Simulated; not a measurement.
MgCdTe2 (zincblende [001] superlattice) (P-4m2), computed twice by G0W0.

The structure was built from a prototype and need not be the compound's stable phase.

```xyz
4
Lattice="4.5764 0.0000 0.0000 0.0000 4.5763 0.0000 0.0000 0.0000 6.4456" Properties=species:S:1:pos:R:3 pbc="T T T"
Cd    0.0000    0.0000    0.8044
Te    2.2882    0.0000    2.4387
Mg    2.2882    2.2882    4.0273
Te    0.0000    2.2882    5.6157
```

The structure was relaxed with PBEsol. The runs that relaxed it are not among those shown. Spin-orbit coupling is left out unless a run names it.

The first (start PBEsol, 4×4×2 mesh, 261 empty bands, screening to 90 eV, PAW set soft_1 files; 4 threads of Arm Neoverse V1, shared host) gave, on its mesh: starting gap 1.42 eV, G0W0 gap 2.34 eV, RPA ε∞ (mean) 8.91, 2.4 min.

The second gave: starting gap 1.42 eV, G0W0 gap 2.28 eV, RPA ε∞ (mean) 9.01, 27 s.

**Question.** What was changed in the input? Choose among start, files, mesh, bands and cutoff, frequency model or another key.

Changed: empty bands from 261 to 66 and screening cutoff (eV) from 90.0 to 36. The starting gap stayed, which rules out the functional and points to the GW step. Other changes could give like numbers; this is the one that was made.

Limits: not at the basis limit; no spin-orbit coupling; coarse k mesh.

[Paths, hosts, dates, memory and timing lines, banners, echoed tables and standing remarks are left out of the program output.]

[Logs are printed without paths, hosts, clocks, repeated set-up lines and the standing remarks that a program may print on its own settings, such as how far it seeks lower states.]

[Runs of the session that timed out or met a known fault of the program may be left out.]

[Cells called generated may have been cut or substituted from an entry of the Crystallography Open Database or the Materials Project.]

[Hosts, paths, dates, database ids (printed as entryN), source tags and the programs' standing remarks are cut or masked in the printed files.]
